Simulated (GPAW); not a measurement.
# BAs (honeycomb monolayer): G0W0 on several meshes in GPAW

Aim: the GW shift of BAs (honeycomb monolayer) against the k mesh.

Method: PBE and many-body steps on it, plane waves, in GPAW 26.7.0.

## Step 1: The starting structure

The cell holds 2 atoms: 1 B and 1 As. Cell: a = 3.391 Å, b = 3.391 Å, c = 11.400 Å, α = 90.0°, β = 90.0°, γ = 120.0°. Vacuum lies along c.

As a file:

```xyz
2
Lattice="3.3912 0.0000 0.0000 -1.6956 2.9369 0.0000 0.0000 0.0000 11.4000" Properties=species:S:1:pos:R:3
B     0.0000    1.9579    5.7000
As    1.6956    0.9790    5.7000
```

The structure was relaxed with PBE. The runs that relaxed it are not among those shown.

## Step 2: Empty states on the mesh, 12×12×1 mesh, 267 bands

This step: GPAW 26.7.0; DFT, PBE, plane waves, PAW.

The sums over transitions need many empty states on a uniform mesh; this step solves for them.

File run.py:

```python
import json
import numpy as np
from gpaw.mpi import world
from gpaw import GPAW

calc = GPAW('gs.gpw').fixed_density(kpts={'size': (12, 12, 1), 'gamma': True},
    nbands=311,
    convergence={'bands': 267},
    txt='nscf.txt')
calc.write('full.gpw', mode='all')
res = {}
kpts = calc.get_ibz_k_points()
res['kpts'] = kpts
res['eigenvalues'] = [calc.get_eigenvalues(kpt=k) for k in range(len(kpts))]
res['n_electrons'] = calc.get_number_of_electrons()

if world.rank == 0:
    with open('result.json', 'w') as f:
        json.dump(res, f, default=lambda x: x.tolist())
```

On the command line:

```bash
$ mpirun -n 8 gpaw python run.py
```

Numbers of over 12 decimals in the logs are rounded to 6 here.

What it wrote:

```text
Diagonalizing LCAO Hamiltonian
Converting LCAO to pw mode
convergence criteria:
- Maximum integral of absolute [eigenst]ate change: 4e-08 eV^2 / valence electron
maximum number of iterations: 100

SCF iterations
|iter     |     time |      energy | eigst |  dens |
|iter:   1|  |             | +5.20 |       |
|iter:   2|  |             | +4.04 |       |
|iter:   3|  |             | +2.94 |       |
[...]
|iter:  16|  |             | -6.85 |       |
|iter:  17|  |             | -7.19 |       |
|iter:  18|  |             | -7.47c|       |
SCF steps: 18
  __  _  _
 | _ |_)|_||  |
 |__||  | ||/\| - 26.7.0

Input parameters:
  mode=PW(ecut=600.0),
  convergence={'bands': 267},
  gpts=array([20, 20, 70]),
  kpts=MonkhorstPack(size=(12, 12, 1), gamma=True),
  maxiter=100,
  nbands=311,
  occupations=Occupations(name='fermi-dirac', width=0.001, fixmagmom=False),
  parallel={},
  xc=XC(name='PBE')
# Writing to full.gpw (mode='all')
  [... matrices ...]

timing:  # [seconds]
  Total: 0.283  # ━━━━━━━━━━━━━━━━━━━━━━━━━━━━━━━━━━━━━━━━━━━━━━━━━━━━━━━━━━━
```

Elapsed: 71 s, on 8 MPI ranks of Intel Xeon 6975P-C (Granite Rapids), shared host; peak memory 2 GiB.

This step gave:

```yaml
gap: 0.7580 eV
k_of_the_valence_top: 0.3333, 0.3333, 0
k_of_the_conduction_bottom: 0.3333, 0.3333, 0
least_direct_gap: 0.7580 eV
k_points_computed: 19
lowest_point_of_the_top_converged_band_above_the_valence_top: 98.7783 eV
```

On this mesh the gap is 0.758 eV.

## Step 3: 12×12×1

G0W0 replaces the xc potential by the self-energy, built once from these orbitals. Only a window of levels is corrected, while the sums run over the empty bands that the input names.

This step: G0W0 on PBE, plane waves, PAW.

File run.py:

```python
import json
import numpy as np
from gpaw.mpi import world
from gpaw.response.g0w0 import G0W0

gw = G0W0('full.gpw',
    filename='gw',
    kpts=[0, 9],
    bands=(2, 6),
    ecut=60,
    nbands=119,
    truncation='2D',
    integrate_gamma='sphere',
    q0_correction=True,
    frequencies={'type': 'nonlinear', 'domega0': 0.15, 'omega2': 15.0},
    eta=0.1,
    nblocksmax=True)
gw.calculate()
res = {mode: {k: v for k, v in r.items() if k != 'sigma_eskwn'}
       for mode, r in gw.all_results.items()}

if world.rank == 0:
    with open('result.json', 'w') as f:
        json.dump(res, f, default=lambda x: x.tolist())
```

On the command line:

```bash
$ mpirun -n 8 gpaw python run.py
```

What it wrote:

```text
Using integrator: PointIntegrator
NonLinearFrequencyDescriptor(from 0.000 to 73.866 eV, 163 points)
Nonperiodic BCs:  [False False  True]
Using integrator: PointIntegrator
NonLinearFrequencyDescriptor(from 0.000 to 73.866 eV, 163 points)
Nonperiodic BCs:  [False False  True]
Applying analytical 2D correction to W:
    Evaluating Gamma point contribution to W on a 11x11x1 grid
  ___  _ _ _
 |   || | | |
 | | || | | |
 |__ ||_____|
 |___|

BZ k-points: Symmetries present (total): 12

  [... matrices ...]
144 k-points: 12 x 12 x 1 Monkhorst-Pack grid + [1/24,1/24,0.000000]
19 k-points in the irreducible part of the Brillouin zone
       k-points in crystal coordinates                weights
   0:    -0.00000000   -0.00000000    0.00000000          1/144
   1:     0.08333333   -0.00000000    0.00000000          6/144
   2:     0.16666667   -0.08333333    0.00000000          6/144
   3:     0.16666667   -0.00000000    0.00000000          6/144
   4:     0.25000000   -0.08333333    0.00000000         12/144
   5:     0.25000000   -0.00000000    0.00000000          6/144
   6:     0.33333333   -0.16666667    0.00000000          6/144
   7:     0.33333333   -0.08333333    0.00000000         12/144
   8:     0.33333333   -0.00000000    0.00000000          6/144
   9:     0.33333333    0.33333333    0.00000000          2/144
          ...
  18:     0.50000000    0.50000000    0.00000000          3/144

Distributing spins, k-points and bands (1 x 2 x 4) over 1 process
Number of blocks: 8

Quasi particle states:
k-points (IBZ indices): [0, 9]
Band range: (2, 6)
  [... matrices ...]
Computational parameters:
Plane wave cut-off: 60 eV
Number of bands: 119
Coulomb cutoff: 2D
Broadening: 0.1 eV

fxc modes: GW
Kernel: RPA
Using full-frequency real axis integration
Summing all q:

Calculating screened Coulomb potential
2D Coulomb truncation
NonLinearFrequencyDescriptor(from 0.000 to 73.866 eV, 163 points)
Removing empty qpoint cache files...

Calculating chi0 body with:
    Ground state adapter containing:
    Number of spins: 1
    Number of kpoints: 144
    Number of irreducible kpoints: 19
    Number of completely occupied states: 4
    Number of partially occupied states: 4
    Occupied states memory: 1.708984375 M / cpu

    Linear response parametrization:
    q_c: [-2.0816681711721685e-17, -2.0816681711721685e-17, 0.0]
    Number of frequency points: 163
    Planewave cutoff: 60.0
    Number of bands: 119
    Number of planewaves: 123
    Broadening (eta): 0.1
    comm.size: 8
    kncomm.size: 1
    blockcomm.size: 8

    Memory estimate of potentially large arrays:
        chi0_wGG: 4.703573 M / cpu
Integrating chi0 body.

Symmetries of q_c:
    Direct symmetries (Uq -> q): 12
    Indirect symmetries (TUq -> q): 12
In total 24 allowed symmetries.

  [... matrices ...]
19 groups of equivalent kpoints. 86.805556% reduction.

Integral kind: spectral function
Integrating chi0 head and wings.

Symmetries of q_c:
    Direct symmetries (Uq -> q): 12
    Indirect symmetries (TUq -> q): 12
In total 24 allowed symmetries.

  [... matrices ...]
19 groups of equivalent kpoints. 86.805556% reduction.

Integral kind: spectral function wings

Calculating chi0 body with:
    Ground state adapter containing:
    Number of spins: 1
    Number of kpoints: 144
    Number of irreducible kpoints: 19
    Number of completely occupied states: 4
    Number of partially occupied states: 4
[... the further q-points ...]

Results:
f:      Occupation numbers
eps:     KS-eigenvalues [eV]
vxc:     KS vxc [eV]
exx:     Exact exchange [eV]
sigma:   Self-energies [eV]
dsigma:  Self-energy derivatives
Z:       Renormalization factors
qp:      QP-energies [eV]

k-point 0 (0): (-0.000, -0.000, 0.000)                GW
band       f     eps     vxc     exx   sigma  dsigma       Z      qp
                                                                   GW
   2   1.000  -3.450 -15.185 -17.390   1.694  -0.449   0.690  -3.803
   3   1.000  -3.450 -15.185 -17.390   1.694  -0.449   0.690  -3.803
   4   0.000   1.654  -6.318  -3.402  -2.544  -0.392   0.718   1.921
   5   0.000   1.841 -13.178  -8.448  -3.483  -0.481   0.675   2.682

k-point 1 (9): (0.333, 0.333, 0.000)                GW
band       f     eps     vxc     exx   sigma  dsigma       Z      qp
                                                                   GW
   2   1.000  -7.860 -13.043 -17.015   3.302  -0.679   0.596  -8.259
   3   1.000  -1.898 -12.702 -13.321   0.223  -0.447   0.691  -2.172
   4   0.000  -1.140 -11.001  -7.946  -2.417  -0.500   0.667  -0.715
   5   0.000   4.521  -7.178  -3.300  -3.507  -0.407   0.711   4.784
```

The job ended after 3.6 min (8 MPI ranks; peak memory 3.3 GiB).

Numbers from this step:

| Property | Result |
| --- | --- |
| G0W0 gap on the points computed | 1.457 eV |
| least direct G0W0 gap on the computed points | 1.457 eV |
| Z at the valence top | 0.6911 |
| Z at the conduction bottom | 0.6667 |
| starting gap on the mesh | 0.7580 eV |
| k of the valence top | 0.3333, 0.3333, 0 |
| k of the conduction bottom | 0.3333, 0.3333, 0 |

The gap on the mesh goes from 0.76 eV to 1.46 eV, a correction of +0.70 eV.

## Step 4: Empty states on the mesh, 9×9×1 mesh, 129 bands

This step: DFT, PBE, plane waves, PAW.

File run.py:

```python
import json
import numpy as np
from gpaw.mpi import world
from gpaw import GPAW

calc = GPAW('gs.gpw').fixed_density(kpts={'size': (9, 9, 1), 'gamma': True},
    nbands=150,
    convergence={'bands': 129},
    txt='nscf.txt')
calc.write('full.gpw', mode='all')
res = {}
kpts = calc.get_ibz_k_points()
res['kpts'] = kpts
res['eigenvalues'] = [calc.get_eigenvalues(kpt=k) for k in range(len(kpts))]
res['n_electrons'] = calc.get_number_of_electrons()

if world.rank == 0:
    with open('result.json', 'w') as f:
        json.dump(res, f, default=lambda x: x.tolist())
```

On the command line:

```bash
$ mpirun -n 8 gpaw python run.py
```

What it wrote:

```text
Diagonalizing LCAO Hamiltonian
Converting LCAO to pw mode
convergence criteria:
- Maximum integral of absolute [eigenst]ate change: 4e-08 eV^2 / valence electron
maximum number of iterations: 100

SCF iterations
|iter     |     time |      energy | eigst |  dens |
|iter:   1|  |             | +4.79 |       |
|iter:   2|  |             | +3.53 |       |
|iter:   3|  |             | +2.41 |       |
[...]
|iter:  15|  |             | -6.93 |       |
|iter:  16|  |             | -7.37 |       |
|iter:  17|  |             | -7.61c|       |
SCF steps: 17
  __  _  _
 | _ |_)|_||  |
 |__||  | ||/\| - 26.7.0

Input parameters:
  mode=PW(ecut=600.0),
  convergence={'bands': 129},
  gpts=array([20, 20, 70]),
  kpts=MonkhorstPack(size=(9, 9, 1), gamma=True),
  maxiter=100,
  nbands=150,
  occupations=Occupations(name='fermi-dirac', width=0.001, fixmagmom=False),
  parallel={},
  xc=XC(name='PBE')
# Writing to full.gpw (mode='all')
  [... matrices ...]

timing:  # [seconds]
  Total: 0.207  # ━━━━━━━━━━━━━━━━━━━━━━━━━━━━━━━━━━━━━━━━━━━━━━━━━━━━━━━━━━━
```

Run time: 30 s. Hardware: 8 MPI ranks; peak memory 1.6 GiB.

This step gave:

```
gap                                                           : 0.7580 eV
k of the valence top                                          : 0.3333, 0.3333, 0
k of the conduction bottom                                    : 0.3333, 0.3333, 0
least direct gap                                              : 0.7580 eV
k points computed                                             : 12
lowest point of the top converged band, above the valence top : 59.9697 eV
```

On this mesh the gap is 0.758 eV.

## Step 5: 9×9×1

This step: G0W0 on PBE, plane waves, PAW.

File run.py:

```python
import json
import numpy as np
from gpaw.mpi import world
from gpaw.response.g0w0 import G0W0

gw = G0W0('full.gpw',
    filename='gw',
    kpts=[0, 6],
    bands=(2, 6),
    ecut=60,
    nbands=119,
    truncation='2D',
    integrate_gamma='sphere',
    q0_correction=True,
    frequencies={'type': 'nonlinear', 'domega0': 0.15, 'omega2': 15.0},
    eta=0.1,
    nblocksmax=True)
gw.calculate()
res = {mode: {k: v for k, v in r.items() if k != 'sigma_eskwn'}
       for mode, r in gw.all_results.items()}

if world.rank == 0:
    with open('result.json', 'w') as f:
        json.dump(res, f, default=lambda x: x.tolist())
```

On the command line:

```bash
$ mpirun -n 8 gpaw python run.py
```

What it wrote:

```text
Using integrator: PointIntegrator
NonLinearFrequencyDescriptor(from 0.000 to 73.866 eV, 163 points)
Nonperiodic BCs:  [False False  True]
Using integrator: PointIntegrator
NonLinearFrequencyDescriptor(from 0.000 to 73.866 eV, 163 points)
Nonperiodic BCs:  [False False  True]
Applying analytical 2D correction to W:
    Evaluating Gamma point contribution to W on a 15x15x1 grid
  ___  _ _ _
 |   || | | |
 | | || | | |
 |__ ||_____|
 |___|

BZ k-points: Symmetries present (total): 12

  [... matrices ...]
81 k-points: 9 x 9 x 1 Monkhorst-Pack grid
12 k-points in the irreducible part of the Brillouin zone
       k-points in crystal coordinates                weights
   0:     0.00000000    0.00000000    0.00000000          1/81
   1:     0.11111111    0.00000000    0.00000000          6/81
   2:     0.22222222   -0.11111111    0.00000000          6/81
[...]
9:     0.44444444    0.00000000    0.00000000          6/81
          ...
  11:     0.44444444    0.44444444    0.00000000          6/81

Distributing spins, k-points and bands (1 x 2 x 4) over 1 process
Number of blocks: 8

Quasi particle states:
k-points (IBZ indices): [0, 6]
Band range: (2, 6)
  [... matrices ...]
Computational parameters:
Plane wave cut-off: 60 eV
Number of bands: 119
Coulomb cutoff: 2D
Broadening: 0.1 eV

fxc modes: GW
Kernel: RPA
Using full-frequency real axis integration
Summing all q:

Calculating screened Coulomb potential
2D Coulomb truncation
NonLinearFrequencyDescriptor(from 0.000 to 73.866 eV, 163 points)
Removing empty qpoint cache files...

Calculating chi0 body with:
    Ground state adapter containing:
    Number of spins: 1
    Number of kpoints: 81
    Number of irreducible kpoints: 12
    Number of completely occupied states: 4
[...]
q_c: [0.0, 0.0, 0.0]
    Number of frequency points: 163
    Planewave cutoff: 60.0
    Number of bands: 119
    Number of planewaves: 123
    Broadening (eta): 0.1
    comm.size: 8
    kncomm.size: 1
    blockcomm.size: 8

    Memory estimate of potentially large arrays:
        chi0_wGG: 4.703573 M / cpu
Integrating chi0 body.

Symmetries of q_c:
    Direct symmetries (Uq -> q): 12
    Indirect symmetries (TUq -> q): 12
In total 24 allowed symmetries.

  [... matrices ...]
12 groups of equivalent kpoints. 85.185185% reduction.

Integral kind: spectral function
Integrating chi0 head and wings.

Symmetries of q_c:
    Direct symmetries (Uq -> q): 12
    Indirect symmetries (TUq -> q): 12
In total 24 allowed symmetries.

  [... matrices ...]
12 groups of equivalent kpoints. 85.185185% reduction.

Integral kind: spectral function wings

Calculating chi0 body with:
    Ground state adapter containing:
    Number of spins: 1
    Number of kpoints: 81
    Number of irreducible kpoints: 12
    Number of completely occupied states: 4
    Number of partially occupied states: 4
    Occupied states memory: 1.708984375 M / cpu

[... the further q-points ...]

Results:
f:      Occupation numbers
eps:     KS-eigenvalues [eV]
vxc:     KS vxc [eV]
exx:     Exact exchange [eV]
sigma:   Self-energies [eV]
dsigma:  Self-energy derivatives
Z:       Renormalization factors
qp:      QP-energies [eV]

k-point 0 (0): (0.000, 0.000, 0.000)                GW
band       f     eps     vxc     exx   sigma  dsigma       Z      qp
                                                                   GW
   2   1.000  -3.450 -15.185 -17.394   1.700  -0.482   0.675  -3.794
   3   1.000  -3.450 -15.185 -17.394   1.699  -0.482   0.675  -3.794
   4   0.000   1.654  -6.318  -3.402  -2.577  -0.430   0.699   1.891
[...]
k-point 1 (6): (0.333, 0.333, 0.000)                GW
band       f     eps     vxc     exx   sigma  dsigma       Z      qp
                                                                   GW
[...]
4   0.000  -1.140 -11.001  -7.877  -2.486  -0.545   0.647  -0.727
   5   0.000   4.521  -7.178  -3.302  -3.544  -0.479   0.676   4.745
```

Wall time 62 s (8 MPI ranks); peak memory 2.9 GiB; 5.8 min of CPU time.

This step gave:

| Quantity | Value |
| --- | --- |
| G0W0 gap on the points computed | 1.441 eV |
| least direct G0W0 gap on the computed points | 1.441 eV |
| Z at the valence top | 0.6791 |
| Z at the conduction bottom | 0.6474 |
| starting gap on the mesh | 0.7580 eV |
| k of the valence top | 0.3333, 0.3333, 0 |
| k of the conduction bottom | 0.3333, 0.3333, 0 |

Against G0W0 in GPAW (12×12×1 mesh, 119 bands, screening to 60 eV, full frequency, Hilbert transform), the gap moves by −0.016 eV.

## Step 6: Side by side

Times are wall times on 8 MPI ranks of Intel Xeon 6975P-C (Granite Rapids), shared host, good to a factor of about two.

| run | mesh | bands | screening cutoff (eV) | DFT gap (eV) | gap on the mesh (eV) | direct (eV) | time |
| --- | --- | --- | --- | --- | --- | --- | --- |
| 12×12×1 | 12×12×1 | 119 | 60 | 0.758 | 1.457 | 1.457 | 3.6 min |
| 9×9×1 | 9×9×1 | 119 | 60 | 0.758 | 1.441 | 1.441 | 62 s |

## Step 7: Outcome

| Property | Result |
| --- | --- |
| 12×12×1 | 1.457 eV |
| 9×9×1 | 1.441 eV |
| known limits | not at the basis limit; no spin-orbit coupling |

What this shows: 9×9×1: −0.016 eV against 12×12×1. Bands and cutoff are finite, so the gap is not at the basis limit. The miss can reach some tenths of an eV and take either sign; the mesh is an error of its own. These stock PAW sets were not made for GW; the filled d or f shell of As lies in the frozen core, which bears on start and correction. In the G0W0 runs levels were corrected at 2 k points alone, so a gap called «on the mesh» is the least over those, and an edge elsewhere would be missed. The many-body steps are scalar-relativistic: spin-orbit coupling is not in them.

[Paths, hosts, dates, memory and timing lines, banners, echoed tables and standing remarks are left out of the program output.]

[Logs are printed without paths, hosts, clocks, repeated set-up lines and the standing remarks that a program may print on its own settings, such as how far it seeks lower states.]

[Runs of the session that timed out or met a known fault of the program may be left out.]

[Hosts, paths, dates, database ids (printed as entryN), source tags and the programs' standing remarks are cut or masked in the printed files.]
